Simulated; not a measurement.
## Meshes and cutoff for the phonons of ScB (built on the sites of a database entry of LaIn)

How do the frequencies of ScB (built on the sites of a database entry of LaIn) move with q mesh, k mesh and cutoff?

Calculated with an electronic-structure code; DFT LDA, scalar-relativistic, plane waves, PAW.

Report form: the programs' logs are mostly left out.

The structure was built from a prototype and need not be the compound's stable phase.

### 1. Set-up

Symmetry: Pm-3m, No. 221, cubic system. The conventional cell has a = 2.903 Å, b = 2.903 Å, c = 2.903 Å, α = 90.00°, β = 90.00°, γ = 90.00°. Nearest to Sc lie 8 B at 2.51 Å. Nearest to B lie 8 Sc at 2.51 Å. Farther neighbours are not listed.

Coordinates:

```cif
data_structure
_symmetry_space_group_name_H-M 'P 1'
_symmetry_Int_Tables_number 1
_cell_length_a 2.9031
_cell_length_b 2.9031
_cell_length_c 2.9031
_cell_angle_alpha 90.000
_cell_angle_beta 90.000
_cell_angle_gamma 90.000
_cell_volume 24.47
loop_
_atom_site_label
_atom_site_type_symbol
_atom_site_fract_x
_atom_site_fract_y
_atom_site_fract_z
_atom_site_occupancy
Sc1 Sc 0.50000 0.50000 0.50000 1
B2 B 0.00000 0.00000 0.00000 1
```

### 2. Tight relaxation

Phonons need a cell at rest on their own settings, so the relaxation is repeated with tight tolerances on forces and stress, using the mesh and the filling of the phonon run that follows.

Input file input.yaml:

```yaml
crystal:
  lattice:
    - [2.903057604, 0.0, 0.0]
    - [0.0, 2.903057604, 0.0]
    - [0.0, 0.0, 2.903057604]
  atoms:
    - { symbol: Sc, position: [0.5, 0.5, 0.5] }
    - { symbol: B, position: [0.0, 0.0, 0.0] }
kpoints:
  mp_grid: { grid: [12, 12, 12] }
hamiltonian:
  xc: lda
scf:
  occupations: { method: methfessel_paxton, width: 0.15 }
output:
  forces: true
  stress: true
  eigenvalues: true
  write_density: true
  write_potential: true
  elf: true
  volumetric_format: npy
relax:
  adjacent_minimum: "off"
  f_tol: 0.001
  max_steps: 60
  cell: { stress_tol: 0.01 }
```

Command:

```bash
> dft run input.yaml --threads 8 --pin off --max-ram 14336MiB --backend cpu --events-out ev --progress --plain --runs-dir out
```

Run time: 0.72 s. Hardware: 8 threads of Intel Xeon Platinum 8488C (Sapphire Rapids), shared host; peak memory 0.4 GiB; 3.4 s of CPU time.

Little changed from the start: no atom moved by 0.005 Å and no cell edge by 0.1 %.

Numbers from this step:

| Item | Value |
| --- | --- |
| pressure | 0.008660 GPa |
| volume per atom | 12.23 Å³ |
| gap on the k-mesh | 0 eV |

Valence density in the ac plane at fractional y = 0.000, with atoms of B within 0.2 Å of it. It is the smooth field of the valence electrons, not physical close to the nuclei.

Values in e/Å³, 15 rows by 15 columns:
```
0.40 0.51 0.64 0.60 0.46 0.34 0.26 0.23 0.23 0.26 0.34 0.46 0.60 0.64 0.51
0.62 0.64 0.63 0.53 0.41 0.31 0.25 0.22 0.22 0.25 0.31 0.41 0.53 0.63 0.64
0.62 0.60 0.53 0.44 0.34 0.27 0.22 0.20 0.20 0.22 0.27 0.34 0.44 0.53 0.60
0.48 0.46 0.41 0.34 0.28 0.23 0.19 0.18 0.18 0.19 0.23 0.28 0.34 0.41 0.46
0.35 0.34 0.31 0.27 0.23 0.19 0.17 0.16 0.16 0.17 0.19 0.23 0.27 0.31 0.34
0.27 0.26 0.25 0.22 0.19 0.17 0.16 0.15 0.15 0.16 0.17 0.19 0.22 0.25 0.26
0.23 0.23 0.22 0.20 0.18 0.16 0.15 0.14 0.14 0.15 0.16 0.18 0.20 0.22 0.23
0.23 0.23 0.22 0.20 0.18 0.16 0.15 0.14 0.14 0.15 0.16 0.18 0.20 0.22 0.23
0.27 0.26 0.25 0.22 0.19 0.17 0.16 0.15 0.15 0.16 0.17 0.19 0.22 0.25 0.26
0.35 0.34 0.31 0.27 0.23 0.19 0.17 0.16 0.16 0.17 0.19 0.23 0.27 0.31 0.34
0.48 0.46 0.41 0.34 0.28 0.23 0.19 0.18 0.18 0.19 0.23 0.28 0.34 0.41 0.46
0.62 0.60 0.53 0.44 0.34 0.27 0.22 0.20 0.20 0.22 0.27 0.34 0.44 0.53 0.60
0.62 0.64 0.63 0.53 0.41 0.31 0.25 0.22 0.22 0.25 0.31 0.41 0.53 0.63 0.64
0.40 0.51 0.64 0.60 0.46 0.34 0.26 0.23 0.23 0.26 0.34 0.46 0.60 0.64 0.51
0.25 0.40 0.62 0.62 0.48 0.35 0.27 0.23 0.23 0.27 0.35 0.48 0.62 0.62 0.40
```
Columns run along a (2.9 Å), rows up along c (2.9 Å). Atoms in or near the plane, at fractional coordinates: B at (0.00, 0.00).

Electrostatic potential energy in the ac plane at fractional y = 0.000, with atoms of B within 0.2 Å of it. With pseudopotentials it is smooth inside the atoms' cores, unlike the true potential.

Values in eV, 15 rows by 15 columns:
```
-49 -49 -34 -10   6  12  14  15  15  14  12   6 -10 -34 -49
-39 -34 -19  -1   9  12  14  15  15  14  12   9  -1 -19 -34
-14 -10  -1   7  10  13  14  14  14  14  13  10   7  -1 -10
  5   6   9  10  12  13  13  13  13  13  13  12  10   9   6
 11  12  12  13  13  12  12  12  12  12  12  13  13  12  12
 14  14  14  14  13  12  11  11  11  11  12  13  14  14  14
 15  15  15  14  13  12  11  10  10  11  12  13  14  15  15
 15  15  15  14  13  12  11  10  10  11  12  13  14  15  15
 14  14  14  14  13  12  11  11  11  11  12  13  14  14  14
 11  12  12  13  13  12  12  12  12  12  12  13  13  12  12
  5   6   9  10  12  13  13  13  13  13  13  12  10   9   6
-14 -10  -1   7  10  13  14  14  14  14  13  10   7  -1 -10
-39 -34 -19  -1   9  12  14  15  15  14  12   9  -1 -19 -34
-49 -49 -34 -10   6  12  14  15  15  14  12   6 -10 -34 -49
-49 -49 -39 -14   5  11  14  15  15  14  11   5 -14 -39 -49
```
Columns run along a (2.9 Å; values clipped at the 3rd and 97th percentile), rows up along c (2.9 Å). Atoms in or near the plane, at fractional coordinates: B at (0.00, 0.00).

ELF in the ac plane at fractional y = 0.000, with atoms of B within 0.2 Å of it. It is the smooth field of the valence electrons, not physical close to the nuclei.

Ten even steps from '0' (0.01) to '9' (0.76):
```
004899877899840
247999877899974
789998655689998
999986433468999
999864322346899
988643111134688
877532100123577
877532100123577
988643111134688
999864322346899
999986433468999
789998655689998
247999877899974
004899877899840
002799988999720
```
Columns run along a (2.9 Å), rows up along c (2.9 Å). Atoms in or near the plane, at fractional coordinates: B at (0.00, 0.00).

The forces vanish by symmetry and the pressure is 0.009 GPa, within the tolerances set. The cell now holds 12.23 Å³/atom.

### 3. Response at finite wavevector

Stability and thermal properties need the whole zone. Linear response on a 4×4×4 q mesh gives force constants as far as a supercell of that size would.

input.yaml, the sections that differ from step 2:

```yaml
output:
  eigenvalues: true
phonons:
  method: dfpt
  qmesh: [4, 4, 4]
  temperatures: { t_max: 1000, t_step: 50 }
  qpath:
    path:
      - [[0.0, 0.0, 0.0], [0.0, 0.5, 0.0], [0.5, 0.5, 0.0], [0.0, 0.0, 0.0], [0.5, 0.5, 0.5], [0.0, 0.5, 0.0]]
      - [[0.5, 0.5, 0.5], [0.5, 0.5, 0.0]]
    npoints: 10
# crystal, kpoints, hamiltonian, scf: as in step 2
# relax: removed
```

Wall time 42 s (8 threads); peak memory 1.1 GiB.

This step gave:

* sum-rule residual before enforcement: 7.50e-5 eV/Å²
* lowest frequency on the path: 0 cm⁻¹
* point group: m-3m
* highest frequency on the path or at a solved wavevector: 532.9 cm⁻¹
* mean frequency: 308.3 cm⁻¹
* Debye temperature (second moment): 631 K
* logarithmic mean frequency: 269.6 cm⁻¹
* highest optical mode at the zone centre (no LO-TO term): 359.8 cm⁻¹
* lowest optical zone-centre mode: 359.8 cm⁻¹
* lowest mode on the q mesh (acoustic modes at Γ apart): 82.93 cm⁻¹
* zero-point energy per atom: 57.34 meV
* heat capacity at 300 K: 20.40 J/(mol atoms K)
* vibrational entropy at 300 K: 21.03 J/(mol atoms K)

Frequencies (cm⁻¹) solved at each irreducible wavevector; negative means imaginary. Frequencies by wavevector, by row:

```csv
q in reciprocal lattice units,star,mode 1,mode 2,mode 3,mode 4,mode 5,mode 6
0 0 0,1,0,0,0,359.8,359.8,359.8
0 0 0.25,6,130.6,130.6,205.9,353.5,353.5,432.6
0 0 -0.5,3,177.9,177.9,349.1,351.7,351.7,457.5
0 0.25 0.25,12,82.9,139,261.2,359.8,433.1,450.9
0 0.25 -0.5,12,134.6,162.3,224.2,368.6,469.7,496.2
0 -0.5 -0.5,3,89.7,115.2,115.2,391.8,532.9,532.9
0.25 0.25 0.25,8,168.8,168.8,204.4,420.4,420.4,487.9
0.25 0.25 -0.5,12,93,243,251.8,358,496.4,508.9
0.25 -0.5 -0.5,6,218.9,218.9,239.6,425.4,511.4,511.4
-0.5 -0.5 -0.5,1,312.6,312.6,312.6,490.6,490.6,490.6
```

Interpolated from a 4×4×4 q mesh. Phonon branches along the path, in cm⁻¹:

```csv
point,branch 1,branch 2,branch 3,branch 4,branch 5,branch 6
Γ,0,0,0,360,360,360
halfway,131,131,206,354,354,433
X,178,178,349,352,352,458
halfway,135,162,224,369,470,496
M,90,115,115,392,533,533
halfway,83,139,261,360,433,451
Γ,0,0,0,360,360,360
halfway,169,169,204,420,420,488
R,313,313,313,491,491,491
halfway,93,243,252,358,496,509
X,178,178,349,352,352,458
jump to R,313,313,313,491,491,491
halfway,219,219,240,425,511,511
M,90,115,115,392,533,533
```

Symmetry leaves 10 wavevectors to solve. The lowest mode among them, the acoustic zeros apart, lies at q = (0, 0.25, 0.25) and is real, 82.9 cm⁻¹.

### 4. Another q mesh, q mesh 2×2×2

The q mesh is changed to 2×2×2, to see how far the force constants must reach.

Edit input.yaml of step 3 so:

```diff
@@ -18,3 +18,3 @@
   method: dfpt
-  qmesh: [4, 4, 4]
+  qmesh: [2, 2, 2]
   temperatures: { t_max: 1000, t_step: 50 }
```

The job ended after 8 s (8 threads; peak memory 0.68 GiB; 50 s of CPU time).

Numbers from this step:

| Property | Result |
| --- | --- |
| mean frequency | 310.7 cm⁻¹ |
| lowest mode on the q mesh (acoustic modes at Γ apart) | 89.71 cm⁻¹ |

Frequencies (cm⁻¹) solved at each irreducible wavevector; negative means imaginary. Frequencies by wavevector, by row:

```csv
q in reciprocal lattice units,star,mode 1,mode 2,mode 3,mode 4,mode 5,mode 6
0 0 0,1,0,0,0,359.8,359.8,359.8
0 0 -0.5,3,177.9,177.9,349.1,351.7,351.7,457.5
0 -0.5 -0.5,3,89.7,115.2,115.2,391.8,532.9,532.9
-0.5 -0.5 -0.5,1,312.6,312.6,312.6,490.6,490.6,490.6
```

Interpolated from a 2×2×2 q mesh, rough between the solved points. Phonon branches along the path, in cm⁻¹:

```
    point  branch 1  branch 2  branch 3  branch 4  branch 5  branch 6
        Γ         0         0         0       360       360       360
  halfway       123       123       245       357       357       413
        X       178       178       349       352       352       458
  halfway       141       149       206       372       478       497
        M        90       115       115       392       533       533
  halfway       121       134       237       364       415       462
        Γ         0         0         0       360       360       360
  halfway       168       188       188       445       445       453
        R       313       313       313       491       491       491
  halfway       133       213       245       422       489       502
        X       178       178       349       352       352       458
jump to R       313       313       313       491       491       491
  halfway       227       227       230       444       516       516
        M        90       115       115       392       533       533
```

The mean frequency is 310.7 cm⁻¹, +2.4 cm⁻¹ against the base run.

The highest branch reaches 533 cm⁻¹ on this path, at M. No branch goes imaginary on this path.

### 5. Another q mesh, q mesh 3×3×3

The q mesh is changed to 3×3×3, to see how far the force constants must reach.

Edit input.yaml of step 4 so:

```diff
@@ -18,3 +18,3 @@
   method: dfpt
-  qmesh: [2, 2, 2]
+  qmesh: [3, 3, 3]
   temperatures: { t_max: 1000, t_step: 50 }
```

It took 20 s on 8 threads; peak memory 1.1 GiB; 2.2 min of CPU time.

Frequencies (cm⁻¹) solved at each irreducible wavevector; negative means imaginary. Frequencies by wavevector, by row:

| q in reciprocal lattice units | star | mode 1 | mode 2 | mode 3 | mode 4 | mode 5 | mode 6 |
| --- | --- | --- | --- | --- | --- | --- | --- |
| 0 0 0 | 1 | 0 | 0 | 0 | 359.8 | 359.8 | 359.8 |
| 0 0 0.3333 | 6 | 158.6 | 158.6 | 276.1 | 349.8 | 349.8 | 453.2 |
| 0 0.3333 0.3333 | 12 | 102.1 | 126.8 | 237.5 | 371.9 | 484.2 | 491.3 |
| 0.3333 0.3333 0.3333 | 8 | 204.5 | 225.3 | 225.3 | 436.6 | 436.6 | 532.7 |

### 6. Another q mesh, q mesh 6×6×6

The q mesh is changed to 6×6×6, to see how far the force constants must reach.

Edit input.yaml of step 5 so:

```diff
@@ -18,3 +18,3 @@
   method: dfpt
-  qmesh: [3, 3, 3]
+  qmesh: [6, 6, 6]
   temperatures: { t_max: 1000, t_step: 50 }
```

Run time: 2.1 min. Hardware: 8 threads; peak memory 1.6 GiB; 15 min of CPU time.

Frequencies (cm⁻¹) solved at each irreducible wavevector; negative means imaginary. Frequencies by wavevector, by row:

```csv
q in reciprocal lattice units,star,mode 1,mode 2,mode 3,mode 4,mode 5,mode 6
0 0 0,1,0,0,0,359.8,359.8,359.8
0 0 0.1667,6,92.6,92.6,129.7,357.3,357.3,400.3
0 0 0.3333,6,158.6,158.6,276.1,349.8,349.8,453.2
0 0 -0.5,3,177.9,177.9,349.1,351.7,351.7,457.5
0 0.1667 0.1667,12,58.2,117.5,206.1,356.9,395.7,402.9
0 0.1667 0.3333,24,132.3,149.5,263.9,356.4,410.8,463.9
0 0.1667 -0.5,12,155.6,175.1,267.2,357.9,438.6,477.4
0 0.3333 0.3333,12,102.1,126.8,237.5,371.9,484.2,491.3
0 0.3333 -0.5,12,113.5,141.2,181.7,379.9,504.4,514.1
0 -0.5 -0.5,3,89.7,115.2,115.2,391.8,532.9,532.9
0.1667 0.1667 0.1667,8,115.6,115.6,214.8,394.8,394.8,416.1
0.1667 0.1667 0.3333,24,113.1,189.5,238,364.3,448.4,466.4
0.1667 0.1667 -0.5,12,101.8,216.2,258,346.4,473.2,485.2
0.1667 0.3333 0.3333,24,141.8,143.7,247.8,376.3,475.8,503.5
0.1667 0.3333 -0.5,24,93,209.2,226.7,374,506.6,509.2
0.1667 -0.5 -0.5,6,170.8,170.8,184.8,400.3,521.7,521.7
0.3333 0.3333 0.3333,8,204.5,225.3,225.3,436.6,436.6,532.7
0.3333 0.3333 -0.5,12,190.5,258.5,285.6,397.9,498.2,518.8
0.3333 -0.5 -0.5,6,265.9,265.9,279.9,454.6,500.5,500.5
-0.5 -0.5 -0.5,1,312.6,312.6,312.6,490.6,490.6,490.6
```

The mean frequency is 308.2 cm⁻¹, -0.1 cm⁻¹ against the base run.

### 7. The series together

Times are for 8 threads of Intel Xeon Platinum 8488C (Sapphire Rapids), shared host. The runs compared:

| no. | q mesh | k-mesh | lowest frequency on the path (cm⁻¹) | time | memory (GiB) |
| --- | --- | --- | --- | --- | --- |
| 1 | 2×2×2 | 12×12×12 | 0 | 8 s | 0.68 |
| 2 | 3×3×3 | 12×12×12 | -23.68 | 20 s | 1.1 |
| 3 | 6×6×6 | 12×12×12 | 0 | 2.1 min | 1.6 |

The phonon density of states has structure finer than the step of the table below, so its rows give means over 20 cm⁻¹, whole bins alone (the curve runs from 2.5 to 532 cm⁻¹). Peaks (cm⁻¹: height): 2×2×2, 12×12×12 127.5: 0.0342, 212.5: 0.0222, 357.5: 0.0231, 502.5: 0.0295; 3×3×3, 12×12×12 117.5: 0.0229, 142.5: 0.019, 242.5: 0.0282, 357.5: 0.0321, 517.5: 0.0274; 6×6×6, 12×12×12 107.5: 0.0208, 247.5: 0.0239, 357.5: 0.0318, 492.5: 0.0225, 517.5: 0.0243.

The runs together. Phonon density of states against wavenumber; means over each step; values in 1/cm⁻¹/cell:

```csv
wavenumber (cm⁻¹),"2×2×2, 12×12×12","3×3×3, 12×12×12","6×6×6, 12×12×12"
20,6.3e-5,7.4e-4,1.2e-4
40,3.2e-4,0.00178,6.4e-4
60,8.0e-4,0.00275,0.00158
80,0.00167,0.00437,0.00467
100,0.00522,0.00866,0.0154
120,0.0226,0.0176,0.0171
140,0.0234,0.0168,0.0168
160,0.0181,0.0165,0.0157
180,0.0151,0.0145,0.0138
200,0.0160,0.0121,0.0104
220,0.0192,0.0145,0.0121
240,0.0125,0.0217,0.0191
260,0.00748,0.0106,0.0139
280,0.00464,0.00469,0.00555
300,0.00237,0.00213,0.00267
320,4.5e-4,3.3e-4,4.7e-4
340,3.9e-4,0.00543,0.00291
360,0.0171,0.0254,0.0269
380,0.0183,0.0167,0.0190
400,0.0148,0.0104,0.0104
420,0.0126,0.00881,0.00845
440,0.0130,0.00979,0.00973
460,0.0160,0.0151,0.0152
480,0.0190,0.0200,0.0196
500,0.0259,0.0197,0.0200
520,0.0122,0.0180,0.0169
```

The partial phonon density of states, B has structure finer than the step of the table below, so its rows give means over 10 cm⁻¹, whole bins alone (the curve runs from -10 to 558 cm⁻¹). Peaks (cm⁻¹: height): 2×2×2, 12×12×12 125.8: 0.00511, 361.6: 0.0199, 425.9: 0.0127, 500.9: 0.0219; 3×3×3, 12×12×12 243.7: 0.00390, 358.0: 0.0257, 515.2: 0.0169; 6×6×6, 12×12×12 111.5: 0.00412, 358.0: 0.0272, 493.8: 0.0167.

The runs together, line B. Table of partial phonon density of states, B by wavenumber; means over each step; values in 1/cm⁻¹/cell:

| wavenumber (cm⁻¹) | 2×2×2, 12×12×12 | 3×3×3, 12×12×12 | 6×6×6, 12×12×12 |
| --- | --- | --- | --- |
| 0 | 6.4e-6 | 2.6e-5 | 6.4e-6 |
| 10 | 0 | 4.8e-5 | 1.8e-6 |
| 20 | 7.4e-6 | 1.9e-4 | 3.1e-5 |
| 30 | 4.3e-5 | 4.3e-4 | 6.4e-5 |
| 40 | 6.7e-5 | 5.6e-4 | 1.8e-4 |
| 50 | 7.6e-5 | 5.0e-4 | 2.2e-4 |
| 60 | 2.0e-4 | 8.3e-4 | 3.8e-4 |
| 70 | 1.8e-4 | 0.00102 | 5.9e-4 |
| 80 | 3.4e-4 | 0.00107 | 0.00106 |
| 90 | 4.4e-4 | 0.00147 | 0.00193 |
| 100 | 7.0e-4 | 0.00166 | 0.00288 |
| 110 | 0.00183 | 0.00267 | 0.00393 |
| 120 | 0.00386 | 0.00302 | 0.00321 |
| 130 | 0.00465 | 0.00221 | 0.00258 |
| 140 | 0.00345 | 0.00231 | 0.00267 |
| 150 | 0.00313 | 0.00244 | 0.00218 |
| 160 | 0.00262 | 0.00267 | 0.00229 |
| 170 | 0.00249 | 0.00243 | 0.00231 |
| 180 | 0.00249 | 0.00242 | 0.00186 |
| 190 | 0.00225 | 0.00201 | 0.00175 |
| 200 | 0.00335 | 0.00211 | 0.00186 |
| 210 | 0.00387 | 0.00210 | 0.00161 |
| 220 | 0.00342 | 0.00249 | 0.00197 |
| 230 | 0.00288 | 0.00290 | 0.00250 |
| 240 | 0.00177 | 0.00361 | 0.00297 |
| 250 | 0.00159 | 0.00303 | 0.00336 |
| 260 | 0.00140 | 0.00185 | 0.00214 |
| 270 | 6.5e-4 | 0.00110 | 0.00148 |
| 280 | 8.9e-4 | 7.5e-4 | 8.4e-4 |
| 290 | 4.9e-4 | 6.2e-4 | 7.2e-4 |
| 300 | 2.9e-4 | 2.5e-4 | 3.6e-4 |
| 310 | 2.7e-4 | 2.5e-4 | 2.5e-4 |
| 320 | 1.8e-4 | 1.4e-4 | 1.8e-4 |
| 330 | 2.1e-5 | 4.0e-4 | 5.7e-5 |
| 340 | 2.0e-4 | 0.00492 | 0.00201 |
| 350 | 0.00563 | 0.0174 | 0.0160 |
| 360 | 0.0180 | 0.0243 | 0.0261 |
| 370 | 0.0179 | 0.0186 | 0.0216 |
| 380 | 0.0168 | 0.0150 | 0.0172 |
| 390 | 0.0157 | 0.0114 | 0.0125 |
| 400 | 0.0128 | 0.00920 | 0.00930 |
| 410 | 0.0119 | 0.00711 | 0.00664 |
| 420 | 0.0101 | 0.00733 | 0.00749 |
| 430 | 0.0109 | 0.00712 | 0.00657 |
| 440 | 0.0104 | 0.00758 | 0.00781 |
| 450 | 0.0114 | 0.00877 | 0.00885 |
| 460 | 0.0132 | 0.0120 | 0.0121 |
| 470 | 0.0136 | 0.0148 | 0.0142 |
| 480 | 0.0150 | 0.0155 | 0.0152 |
| 490 | 0.0170 | 0.0160 | 0.0160 |
| 500 | 0.0209 | 0.0150 | 0.0155 |
| 510 | 0.0164 | 0.0153 | 0.0146 |
| 520 | 0.00863 | 0.0149 | 0.0137 |
| 530 | 0.00331 | 0.00548 | 0.00567 |
| 540 | 2.9e-4 | 4.1e-4 | 6.4e-4 |
| 550 | 1.2e-6 | 1.4e-6 | 4.3e-6 |

### 8. Another k mesh, k-mesh 4×4×4, q mesh 2×2×2

The k mesh is changed to 4×4×4 on a small fixed q mesh, to find the coarsest that serves.

Edit input.yaml of step 6 so:

```diff
@@ -9,3 +9,3 @@
 kpoints:
-  mp_grid: { grid: [12, 12, 12] }
+  mp_grid: { grid: [4, 4, 4] }
 hamiltonian:
@@ -18,3 +18,3 @@
   method: dfpt
-  qmesh: [6, 6, 6]
+  qmesh: [2, 2, 2]
   temperatures: { t_max: 1000, t_step: 50 }
```

Run time: 2.2 s. Hardware: 8 threads; peak memory 0.43 GiB; 9.4 s of CPU time.

The run finished; it serves as a test, and its numbers are not taken as the result.

### 9. Another k mesh, k-mesh 6×6×6, q mesh 2×2×2

The k mesh is changed to 6×6×6 on a small fixed q mesh, to find the coarsest that serves.

Edit input.yaml of step 8 so:

```diff
@@ -9,3 +9,3 @@
 kpoints:
-  mp_grid: { grid: [4, 4, 4] }
+  mp_grid: { grid: [6, 6, 6] }
 hamiltonian:
```

Run time: 2.9 s. Hardware: 8 threads; peak memory 0.49 GiB; 14 s of CPU time.

The run finished; it serves as a test, and its numbers are not taken as the result.

### 10. Another k mesh, k-mesh 8×8×8, q mesh 2×2×2

The k mesh is changed to 8×8×8 on a small fixed q mesh, to find the coarsest that serves.

Edit input.yaml of step 9 so:

```diff
@@ -9,3 +9,3 @@
 kpoints:
-  mp_grid: { grid: [6, 6, 6] }
+  mp_grid: { grid: [8, 8, 8] }
 hamiltonian:
```

It took 3.7 s on 8 threads; peak memory 0.51 GiB.

Frequencies (cm⁻¹) solved at each irreducible wavevector; negative means imaginary. Frequencies by wavevector, by row:

| q in reciprocal lattice units | star | mode 1 | mode 2 | mode 3 | mode 4 | mode 5 | mode 6 |
| --- | --- | --- | --- | --- | --- | --- | --- |
| 0 0 0 | 1 | 0 | 0 | 0 | 361 | 361 | 361 |
| 0 0 -0.5 | 3 | 175.8 | 175.8 | 348.7 | 353.6 | 353.6 | 459.2 |
| 0 -0.5 -0.5 | 3 | 82 | 118.4 | 118.4 | 393.3 | 531.8 | 531.8 |
| -0.5 -0.5 -0.5 | 1 | 311.4 | 311.4 | 311.4 | 494.4 | 494.4 | 494.4 |

The highest optical mode at the zone centre (no LO-TO term) is 361.0 cm⁻¹, +1.2 cm⁻¹ against the base run.

### 11. Another k mesh, q mesh 2×2×2

The k mesh is changed to 12×12×12 on a small fixed q mesh, to find the coarsest that serves.

Edit input.yaml of step 10 so:

```diff
@@ -9,3 +9,3 @@
 kpoints:
-  mp_grid: { grid: [8, 8, 8] }
+  mp_grid: { grid: [12, 12, 12] }
 hamiltonian:
```

Run time: 9.3 s. Hardware: 8 threads; peak memory 0.68 GiB; 58 s of CPU time.

Frequencies (cm⁻¹) solved at each irreducible wavevector; negative means imaginary. Frequencies by wavevector, by row:

(Unchanged from step 4.)

The highest optical mode at the zone centre (no LO-TO term) is 359.8 cm⁻¹, +0.0 cm⁻¹ against the base run.

(Part 1 of 2 ends here.)

[Logs are printed without paths, hosts, clocks, repeated set-up lines and the standing remarks that a program may print on its own settings, such as how far it seeks lower states.]

[Hosts, paths, dates, database ids (printed as entryN), source tags and the programs' standing remarks are cut or masked in the printed files.]
